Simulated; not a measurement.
# Scatterers in a linear Cu chain

Aim: how strongly do single defects scatter electrons in this chain?

Program: an electronic-structure code. Level of theory: DFT PBE, plane waves, PAW; relaxation of a chain's period, in the first sound run; inputs show where later runs differ. Results are calculated unless marked as measured.

### 1. The structure

The cell holds 1 atom: 1 Cu. Its edges and angles: a = 7.500 Å, b = 7.500 Å, c = 2.455 Å, α = 90.0°, β = 90.0°, γ = 90.0°. Vacuum lies along a and b. The structure's axis is c.

### 2. Relaxation of atoms and period

Band widths follow the bond lengths, so the chain is relaxed first. The atoms and the third cell vector are free; the box across stays fixed as vacuum. Moments are seeded so that a magnetic state can form if it lies lower. A Fermi-Dirac smearing is set since the result may be a metal. The pressure printed is a third of the stress's trace over the whole box, vacuum included; only the stress along the axis is relaxed.

The input, input.yaml:

```yaml
crystal:
  lattice:
    - [7.5, 0.0, 0.0]
    - [0.0, 7.5, 0.0]
    - [0.0, 0.0, 2.4552]
  atoms:
    - { symbol: Cu, position: [0.5, 0.5, 0.0], spin: 0.5 }
magnetization:
  spin_polarized: true
kpoints:
  mp_grid: { grid: [1, 1, 33] }
scf:
  occupations: { method: fermi_dirac, width: 0.05 }
hamiltonian:
  xc: pbe
relax:
  cell: { fix: [a, b, alpha, beta, gamma] }
  max_steps: 60
```

The run is started by

```bash
> dft run input.yaml --threads 4 --pin off --max-ram 8192MiB --backend cpu --events-out ev --progress --plain --runs-dir out
```

Numbers of over 12 decimals in the logs are rounded to 6 here.

Output:

```text
Engine: dft, x86_64-unknown-linux-gnu
Pseudopotentials: kind: paw
Pseudopotential: Cu, paw, valence charge 19, recommended cutoff 420 eV (normal), Cu.paw
Functional definition: PBE
  parameter kappa = 0.804
  parameter beta = 0.066725
  exchange = pbe_x(kappa = kappa, mu = beta*pi^2/3)
  correlation = pbe_c(beta = beta)
Crystal: 1 atoms, lattice volume = 138.105 Å³
Basis set: ecut = 420 eV, 2681 PW (Γ), exchange–correlation on 108×108×36 points (8 copies of the dense FFT grid, shifted against one another)
Bands: 14, of which v1, the nominal top of the filled ones, is band 10 counted from 1 (9 counted from 0)
Symmetry: 16 space group operations
Space group: P4/mmm (ITA 123), of the structure as read, at distance tolerance 5.2e-5 Å
Magnetic group: BNS 123.339 (UNI 999), of the structure as read, at distance tolerance 5.2e-5 Å
k-points: 17 of 33
Non-local potential: Cu, projectors of the file, l = 0: 3, l = 1: 2, l = 2: 3, l = 3: 1
PAW form: soft (Blöchl's): semilocal exchange-correlation on the pseudo side does not see the compensation charge
PAW one-centre angular grid: Cu, 590 points (default); XC on 64 Gauss nodes
Initial density: superposition of atomic densities (neutral atoms: chi_scale 0, normalization atom)
Starting moments: Σ|m| = 0.5 μB on 1 of 1 site
Initial wavefunctions: pseudopotential atomic-orbital guess
Functional: x = pbe(κ = 0.804, μ = 0.219515), c = pbe(β = 0.066725)
SCF iter   1: F=—  HF=-6623.284116 eV  |F-HF|=—  |Δ(HF+E_count)|=         —  Δρ=2.79e-2 (↑2.79e-2 ↓1.60e-2)  dr2=1.61e0  dr2_m=6.60e-2  M=0.288 μB ∫|m|=0.318 μB  β_m=0.30  ethr=3.10e-3  ⟨swp⟩=4.9  Hψ=2681  notcnv=0
preconditioner: auto → LDOS  [metal: Δε(μ)=0.035 eV  Ē_g=5.964 eV  σ=0.050 eV  W_gap=0.17  n_scr=20 (ndim 8)  ℏωp=10.5 eV  f_vac=0.741  D(μ)=2.49/eV (n_scr^D=12)]
spin=Collinear: LDOS preconditioning applied to the charge; magnetization (m = ρ↑ − ρ↓) channel mixes plain (no charge-response kernel on spin).
SCF iter   2: F=—  HF=-6623.107944 eV  |F-HF|=—  |Δ(HF+E_count)|=   1.76e-1  Δρ=1.58e-2 (↑1.58e-2 ↓7.00e-3)  dr2=1.21e-1  dr2_m=1.52e-1  M=0.153 μB ∫|m|=0.179 μB  β_m=0.30  ethr=3.10e-3  ⟨swp⟩=2.2  Hψ=1064  notcnv=0  defer=6
SCF iter   3: F=—  HF=-6623.110917 eV  |F-HF|=—  |Δ(HF+E_count)|=   2.97e-3  Δρ=1.20e-2 (↑1.20e-2 ↓5.46e-3)  dr2=6.50e-2  dr2_m=9.14e-2  M=0.143 μB ∫|m|=0.160 μB  β_m=0.30  ethr=6.35e-4  ⟨swp⟩=1.0  Hψ=470  notcnv=0  defer=6
SCF iter   4: F=—  HF=-6623.115981 eV  |F-HF|=—  |Δ(HF+E_count)|=   5.06e-3  Δρ=8.48e-3 (↑7.76e-3 ↓8.48e-3)  dr2=2.35e-3  dr2_m=8.29e-2  M=0.103 μB ∫|m|=0.112 μB  β_m=0.30  ethr=3.42e-4  ⟨swp⟩=2.0  Hψ=612  notcnv=0  defer=6
SCF iter   5: F=—  HF=-6623.129216 eV  |F-HF|=—  |Δ(HF+E_count)|=   1.32e-2  Δρ=6.92e-3 (↑6.05e-3 ↓6.92e-3)  dr2=7.07e-4  dr2_m=5.32e-2  M=0.085 μB ∫|m|=0.095 μB  β_m=0.30  ethr=1.24e-5  ⟨swp⟩=2.0  Hψ=804  notcnv=0  defer=6
SCF iter   6: F=—  HF=-6623.132487 eV  |F-HF|=—  |Δ(HF+E_count)|=   3.27e-3  Δρ=5.75e-3 (↑4.52e-3 ↓5.75e-3)  dr2=1.50e-3  dr2_m=3.33e-2  M=0.073 μB ∫|m|=0.082 μB  β_m=0.30  ethr=3.72e-6  ⟨swp⟩=2.4  Hψ=751  notcnv=0  defer=6
SCF iter   7: F=—  HF=-6623.134502 eV  |F-HF|=—  |Δ(HF+E_count)|=   2.01e-3  Δρ=4.21e-3 (↑4.21e-3 ↓2.30e-3)  dr2=3.55e-3  dr2_m=1.33e-2  M=0.084 μB ∫|m|=0.090 μB  β_m=0.30  ethr=3.72e-6  ⟨swp⟩=2.5  Hψ=872  notcnv=0  defer=6
SCF iter   8: F=—  HF=-6623.135036 eV  |F-HF|=—  |Δ(HF+E_count)|=   5.34e-4  Δρ=3.50e-3 (↑2.84e-3 ↓3.50e-3)  dr2=4.23e-4  dr2_m=1.27e-2  M=0.063 μB ∫|m|=0.071 μB  β_m=0.30  ethr=3.72e-6  ⟨swp⟩=2.0  Hψ=770  notcnv=0  defer=6
SCF iter   9: F=—  HF=-6623.135698 eV  |F-HF|=—  |Δ(HF+E_count)|=   6.61e-4  Δρ=2.70e-3 (↑2.25e-3 ↓2.70e-3)  dr2=1.95e-4  dr2_m=7.78e-3  M=0.058 μB ∫|m|=0.065 μB  β_m=0.30  ethr=2.23e-6  ⟨swp⟩=1.5  Hψ=593  notcnv=0  defer=6
Mixer restart at iter 9: flushing history
spin-set hold released at iteration 9 (site moments contracting): the magnetisation degrees of freedom join the quasi-Newton model from the next iteration; the mixer history was flushed
SCF iter  10: F=—  HF=-6623.136120 eV  |F-HF|=—  |Δ(HF+E_count)|=   4.23e-4  Δρ=2.16e-3 (↑1.82e-3 ↓2.16e-3)  dr2=1.30e-4  dr2_m=5.00e-3  M=0.053 μB ∫|m|=0.060 μB  β_m=0.53  ethr=1.03e-6  ⟨swp⟩=1.9  Hψ=649  notcnv=0  defer=6
SCF iter  11: F=—  HF=-6623.136973 eV  |F-HF|=—  |Δ(HF+E_count)|=   8.52e-4  Δρ=9.40e-4 (↑4.63e-4 ↓9.40e-4)  dr2=2.26e-4  dr2_m=6.21e-4  M=0.030 μB ∫|m|=0.034 μB  β_m=0.58  ethr=6.82e-7  ⟨swp⟩=2.1  Hψ=873  notcnv=0  defer=6
SCF iter  12: F=—  HF=-6623.137058 eV  |F-HF|=—  |Δ(HF+E_count)|=   8.56e-5  Δρ=3.59e-4 (↑3.59e-4 ↓2.49e-4)  dr2=1.13e-5  dr2_m=1.15e-4  M=0.021 μB ∫|m|=0.023 μB  β_m=0.76  ethr=6.82e-7  ⟨swp⟩=1.6  Hψ=593  notcnv=0  defer=6
SCF iter  13: F=—  HF=-6623.137137 eV  |F-HF|=—  |Δ(HF+E_count)|=   7.85e-5  Δρ=1.85e-4 (↑1.85e-4 ↓1.47e-4)  dr2=1.26e-6  dr2_m=3.48e-5  M=0.013 μB ∫|m|=0.014 μB  β_m=0.88  ethr=5.94e-8  ⟨swp⟩=2.0  Hψ=878  notcnv=0  defer=6
SCF iter  14: F=—  HF=-6623.137161 eV  |F-HF|=—  |Δ(HF+E_count)|=   2.39e-5  Δρ=1.68e-4 (↑1.68e-4 ↓8.82e-5)  dr2=5.78e-5  dr2_m=2.18e-6  M=0.004 μB ∫|m|=0.004 μB  β_m=0.88  ethr=6.64e-9  ⟨swp⟩=2.6  Hψ=990  notcnv=0  defer=6
SCF iter  15: F=—  HF=-6623.137155 eV  |F-HF|=—  |Δ(HF+E_count)|=   5.93e-6  Δρ=4.66e-5 (↑4.66e-5 ↓1.70e-5)  dr2=9.22e-7  dr2_m=1.27e-6  M=0.002 μB ∫|m|=0.002 μB  β_m=0.94  ethr=6.64e-9  ⟨swp⟩=2.0  Hψ=821  notcnv=0  defer=6
SCF iter  16: F=—  HF=-6623.137155 eV  |F-HF|=—  |Δ(HF+E_count)|=   6.28e-7  Δρ=1.03e-5 (↑1.03e-5 ↓3.99e-6)  dr2=4.06e-8  dr2_m=6.36e-8  M=0.000 μB ∫|m|=0.001 μB  β_m=0.92  ethr=5.26e-10  ⟨swp⟩=2.8  Hψ=1640  notcnv=0
SCF iter  17: F=—  HF=-6623.137155 eV  |F-HF|=—  |Δ(HF+E_count)|=   3.35e-8  Δρ=1.72e-6 (↑1.72e-6 ↓7.23e-7)  dr2=5.08e-9  dr2_m=3.96e-10  M=0.000 μB ∫|m|=0.000 μB  β_m=0.96  ethr=2.14e-10  ⟨swp⟩=3.1  Hψ=1274  notcnv=0
SCF iter  18: F=—  HF=-6623.137155 eV  |F-HF|=—  |Δ(HF+E_count)|=  3.84e-10  Δρ=3.68e-7 (↑8.43e-8 ↓3.68e-7)  dr2=1.61e-10  dr2_m=3.03e-11  M=-0.000 μB ∫|m|=0.000 μB  β_m=0.98  ethr=2.67e-11  ⟨swp⟩=2.5  Hψ=1000  notcnv=0
SCF iter  19: F=-6623.137155 eV  HF=-6623.137155 eV  |F-HF|=1.82e-12  |Δ(HF+E_count)|=  1.09e-11  Δρ=1.75e-8 (↑1.55e-8 ↓1.75e-8)  dr2=7.13e-13  dr2_m=8.37e-14  M=0.000 μB ∫|m|=0.000 μB  ethr=1.00e-12  ⟨swp⟩=2.0  Hψ=916  notcnv=0
[...]
SCF iter  11: F=-6623.189093 eV  HF=-6623.189093 eV  |F-HF|=9.09e-13  |Δ(HF+E_count)|=   5.14e-8  Δρ=1.82e-6 (↑1.82e-6 ↓1.63e-6)  dr2=3.20e-10  dr2_m=3.49e-9  M=0.000 μB ∫|m|=0.000 μB  β_m=0.85  ethr=1.75e-11  ⟨swp⟩=2.1  Hψ=1753  notcnv=0
iter 12 did not close the SCF: its close was put off for a magnetic moment that had not settled (scf_convergence_deferred on its scf_iter line)
SCF iter  12: F=-6623.189093 eV  HF=-6623.189093 eV  |F-HF|=4.55e-12  |Δ(HF+E_count)|=   6.12e-9  Δρ=2.73e-7 (↑2.73e-7 ↓2.19e-7)  dr2=1.04e-11  dr2_m=7.01e-11  M=0.000 μB ∫|m|=0.000 μB  β_m=0.93  ethr=1.68e-12  ⟨swp⟩=1.5  Hψ=1626  notcnv=0
SCF iter  13: F=-6623.189093 eV  HF=-6623.189093 eV  |F-HF|=2.73e-12  |Δ(HF+E_count)|=  1.32e-10  Δρ=2.44e-8 (↑2.44e-8 ↓1.96e-8)  dr2=1.86e-13  dr2_m=5.17e-13  M=0.000 μB ∫|m|=0.000 μB  ethr=1.00e-12  ⟨swp⟩=1.6  Hψ=1436  notcnv=0
the starting moments were not kept: the SCF closed with an absolute magnetisation of 5.6e-6 μB, where they sum to 0.5 μB in size (1 site). That is at most 0.1 of that sum. Measured as dr2_m measures the in/out step, that magnetisation stands 8.5e-11 eV from none, at or under the dr2_threshold of 1.0e-7 eV: it is no larger than a step whose dr2_m would equal this threshold.
SCF 3 converged in 13 iterations: F = -6623.189093 eV  dr2 = 1.86e-13
relax step   3: F+E_penalty+E_count = -6623.18909343 eV  Δ(F+E_penalty+E_count) = -2.382e-2 eV  max|allowed force component| = 0.000e0 eV/Å  Δτ_max = 0.0000 Å  P = +0.039 GPa  Ω = 128.430 Å³  energy of the carried Pulay correction = +8.655e-4 eV  fix = [a, b, alpha, beta, gamma]  reactions: a -0.105, b -0.105 GPa  (13 SCF iters, dr2 threshold 1.00e-7 eV, accepted)
[...]
relax step   4: F+E_penalty+E_count = -6623.19009285 eV  Δ(F+E_penalty+E_count) = -9.994e-4 eV  max|allowed force component| = 0.000e0 eV/Å  Δτ_max = 0.0000 Å  P = -0.069 GPa  Ω = 129.518 Å³  energy of the carried Pulay correction = +7.664e-4 eV  fix = [a, b, alpha, beta, gamma]  reactions: a -0.105, b -0.105 GPa  (11 SCF iters, dr2 threshold 1.00e-7 eV, accepted)
Basis set: ecut = 420 eV, 2527 PW (Γ), exchange–correlation on 108×108×32 points (8 copies of the dense FFT grid, shifted against one another)
Initial wavefunctions: pseudopotential atomic-orbital guess (no wavefunctions were taken with the density)
iter 1 solved again at ethr=1.88e-7 eV; its pass at ethr=3.10e-3 eV (dr2=3.57e-5 eV) is discarded
SCF iter   1: F=—  HF=-6623.189223 eV  |F-HF|=—  |Δ(HF+E_count)|=         —  Δρ=4.41e-5 (↑4.41e-5 ↓4.41e-5)  dr2=1.60e-6  dr2_m=1.14e-12  M=0.000 μB ∫|m|=0.000 μB  β_m=0.30  ethr=1.88e-7  ⟨swp⟩=3.1  Hψ=4012  notcnv=0
preconditioner: auto → Resta (q_TF=auto, 1.981 Å⁻¹)  ε∞=3.4  [insulator: Δε(μ)=0.126 eV  Ē_g=6.977 eV  σ=0.050 eV  W_gap=0.55  n_scr=20 (ndim 8)  ℏωp=10.8 eV  f_vac=0.754  D(μ)=1.69/eV (n_scr^D=8)  ε∞_Penn≈3.4  vacuum switching on, ρ_ref=3.5e-3 e/Å³]
spin=Collinear: Resta preconditioning applied to the charge; magnetization (m = ρ↑ − ρ↓) channel mixes plain (no charge-response kernel on spin).
SCF iter   2: F=—  HF=-6623.189230 eV  |F-HF|=—  |Δ(HF+E_count)|=   6.74e-6  Δρ=5.99e-5 (↑5.99e-5 ↓5.99e-5)  dr2=9.87e-6  dr2_m=1.14e-12  M=0.000 μB ∫|m|=0.000 μB  β_m=0.30  ethr=8.42e-9  ⟨swp⟩=2.0  Hψ=758  notcnv=0
SCF iter   3: F=—  HF=-6623.189230 eV  |F-HF|=—  |Δ(HF+E_count)|=   6.48e-7  Δρ=2.41e-5 (↑2.41e-5 ↓2.41e-5)  dr2=3.98e-7  dr2_m=1.18e-12  M=0.000 μB ∫|m|=0.000 μB  β_m=0.21  ethr=8.42e-9  ⟨swp⟩=2.0  Hψ=666  notcnv=0
SCF iter   4: F=—  HF=-6623.189231 eV  |F-HF|=—  |Δ(HF+E_count)|=   5.90e-7  Δρ=1.16e-5 (↑1.16e-5 ↓1.16e-5)  dr2=9.41e-8  dr2_m=1.08e-12  M=0.000 μB ∫|m|=0.000 μB  β_m=0.68  ethr=2.10e-9  ⟨swp⟩=2.6  Hψ=764  notcnv=0
SCF iter   5: F=—  HF=-6623.189231 eV  |F-HF|=—  |Δ(HF+E_count)|=   2.32e-7  Δρ=3.54e-6 (↑3.49e-6 ↓3.54e-6)  dr2=3.52e-8  dr2_m=9.56e-13  M=0.000 μB ∫|m|=0.000 μB  β_m=0.84  ethr=4.95e-10  ⟨swp⟩=2.2  Hψ=776  notcnv=0
SCF iter   6: F=—  HF=-6623.189231 eV  |F-HF|=—  |Δ(HF+E_count)|=   4.60e-9  Δρ=3.68e-7 (↑3.68e-7 ↓3.23e-7)  dr2=2.99e-10  dr2_m=8.10e-13  M=0.000 μB ∫|m|=0.000 μB  β_m=0.86  ethr=1.85e-10  ⟨swp⟩=2.5  Hψ=672  notcnv=0
SCF iter   7: F=—  HF=-6623.189231 eV  |F-HF|=—  |Δ(HF+E_count)|=   6.45e-8  Δρ=1.11e-7 (↑1.11e-7 ↓6.63e-8)  dr2=2.12e-11  dr2_m=6.98e-13  M=0.000 μB ∫|m|=0.000 μB  β_m=0.93  ethr=1.57e-12  ⟨swp⟩=2.0  Hψ=578  notcnv=0
SCF iter   8: F=-6623.189231 eV  HF=-6623.189231 eV  |F-HF|=9.09e-12  |Δ(HF+E_count)|=  8.19e-12  Δρ=3.19e-8 (↑1.23e-8 ↓3.19e-8)  dr2=4.03e-13  dr2_m=5.69e-13  M=0.000 μB ∫|m|=0.000 μB  ethr=1.00e-12  ⟨swp⟩=4.2  Hψ=1562  notcnv=0
the starting moments were not kept: the SCF closed with an absolute magnetisation of 4.5e-6 μB, where they sum to 0.5 μB in size (1 site). That is at most 0.1 of that sum.
SCF 5 converged in 8 iterations: F = -6623.189231 eV  dr2 = 4.03e-13
relax step   5: F+E_penalty+E_count = -6623.18923095 eV  Δ(F+E_penalty+E_count) = +8.619e-4 eV  max|allowed force component| = 0.000e0 eV/Å  Δτ_max = 0.0000 Å  P = -0.068 GPa  Ω = 129.518 Å³  fix = [a, b, alpha, beta, gamma]  reactions: a -0.103, b -0.103 GPa  stress off target by 1.80e-3 GPa on what of the cell is left free  SCF on the basis re-selected at this cell (its energy is not comparable with the rows above)  (8 SCF iters)
basis re-selected at this cell: Δ(F+E_penalty+E_count) = +8.619e-4 eV, ΔP = +0.001 GPa vs the last step (what re-selecting the basis moved, of the pressure what is left beyond the Pulay correction that the steps carried, after the strain that the cell walked since its last selection, with what the two solves' SCF thresholds leave and, on support functions, any second-order correction that the steps lacked; it is no measure of the basis error at this ecutwfc). The dense FFT grid was sized anew with the basis: this SCF ran on 54×54×16 points, the steps before it on 54×54×18, so part of this shift can come from that change (see relax.cell in the input reference). [rest of the remark cut]
SCF converged after 8 iterations
Magnetization: 0.0000 μB (9.5000 up, 9.5000 down)
Absolute magnetization: 0.0000 μB (∫|ρ↑−ρ↓|, with the PAW one-centre terms)
Spin contamination: 0.0000 ħ² per cell (⟨S²⟩ above its minimum at these occupations)
Per-site moments (μB) at R_I (Å): [(4.3375202194937314e-6, 0.949796)]
Free energy (F): -6623.189231 eV
Harris-Foulkes:  -6623.189231 eV  (|F-HF|=9.09e-12)
Internal energy: -6623.174090 eV  (E = F + TS)
E sigma→0 (E₀):  -6623.181661 eV
Entropy (-TS):   -0.015141 eV (-15.141 meV/atom)
Fermi energy:    -3.260736 eV
--- Per-component energies (eV) ---
  E_band       = -701.859520
  E_kinetic    = 300.085051
  E_local      = -9200.138428  (includes V_loc(G=0)·N_el)
  E_nonlocal   = 401.133049
  E_hartree    = 4189.371772
  E_xc         = -85.896942
  E_vxc        = -110.450813  (∫ρ·V_xc dr)
  E_paw        = -1673.318171  (= ΣΔE_a)
  E_vpaw       = -471.232125  (= ΣTr[D̂ρ^β])
  E_aug_tail   = 0.000271  (compensation charges beyond the density's cutoff)
  E_ewald      = -554.410692
  E_smearing   = -0.015141  (= −TS)
  E_closure    = -0.000000  (closes the sum)
  Σ components = -6623.189231   (vs F -6623.189231, Δ=0.00e0)
--- Forces (eV/Å), atoms counted from 1 ---
  atom   1  Cu     0.00000000    -0.00000000     0.00000000
  max |Σ_I F_I| component: 3.28e-28 eV/Å
--- Stress (GPa, compression-positive) ---
       -0.103188       0.000000       0.000000
        0.000000      -0.103188       0.000000
        0.000000       0.000000       0.001800
  P = ⅓ Tr σ = -0.0682 GPa (-0.682 kbar)
--- Relaxed structure (4 steps of the walk, 4 accepted, 1 SCFs on fresh bases) ---
  F+E_penalty+E_count = -6623.18923095 eV   max|allowed force component| = 0.000e0 eV/Å   (the final SCF, on the basis selected at the relaxed cell)
  cell:  # Å, volume = 129.5176 Å³
    - [7.5, 0.0, 0.0]
    - [0.0, 7.5, 0.0]
    - [0.0, 0.0, 2.302535]
  atoms:
    - { symbol: Cu, position: [0.5, 0.5, 0.0] }
```

The job ended after 15 s (4 threads of Intel Xeon Platinum 8259CL at 2.50GHz (Skylake/Cascade Lake), shared host; peak memory 0.43 GiB; 37 s of CPU time).

The steps of the relaxation:

```csv
step,energy less that of the first step (eV),largest force component (eV/Å),pressure (GPa),volume (Å³)
1,0.0000,0.0000,-0.65,138.10
2,-0.0281,0.0000,-0.50,135.16
3,-0.0519,0.0000,0.04,128.43
4,-0.0529,0.0000,-0.07,129.52
5*,-0.0521,0.0000,-0.07,129.52
```

Relaxation steps marked * repeat the geometry before them on a plane-wave basis chosen anew for their cell, so energy and pressure can jump there.

```csv
cell as run,before,after,change
c (Å),2.455,2.303,-6.2 %
```

Final coordinates:

```
Cu
1.0
     7.50000    0.00000    0.00000
     0.00000    7.50000    0.00000
     0.00000    0.00000    2.30253
Cu
1
Direct
  0.50000 0.50000 0.00000
```

This step gave:

```yaml
energy_at_zero_smearing: -6623.1817 eV
cell_length_along_the_wire: 2.303 Å
```

The cell's length comes to 2.303 Å with no moment.

(Continued in part 2 of 5.)

[Logs are printed without paths, hosts, clocks, repeated set-up lines and the standing remarks that a program may print on its own settings, such as how far it seeks lower states.]

[Hosts, paths, dates, database ids (printed as entryN), source tags and the programs' standing remarks are cut or masked in the printed files.]
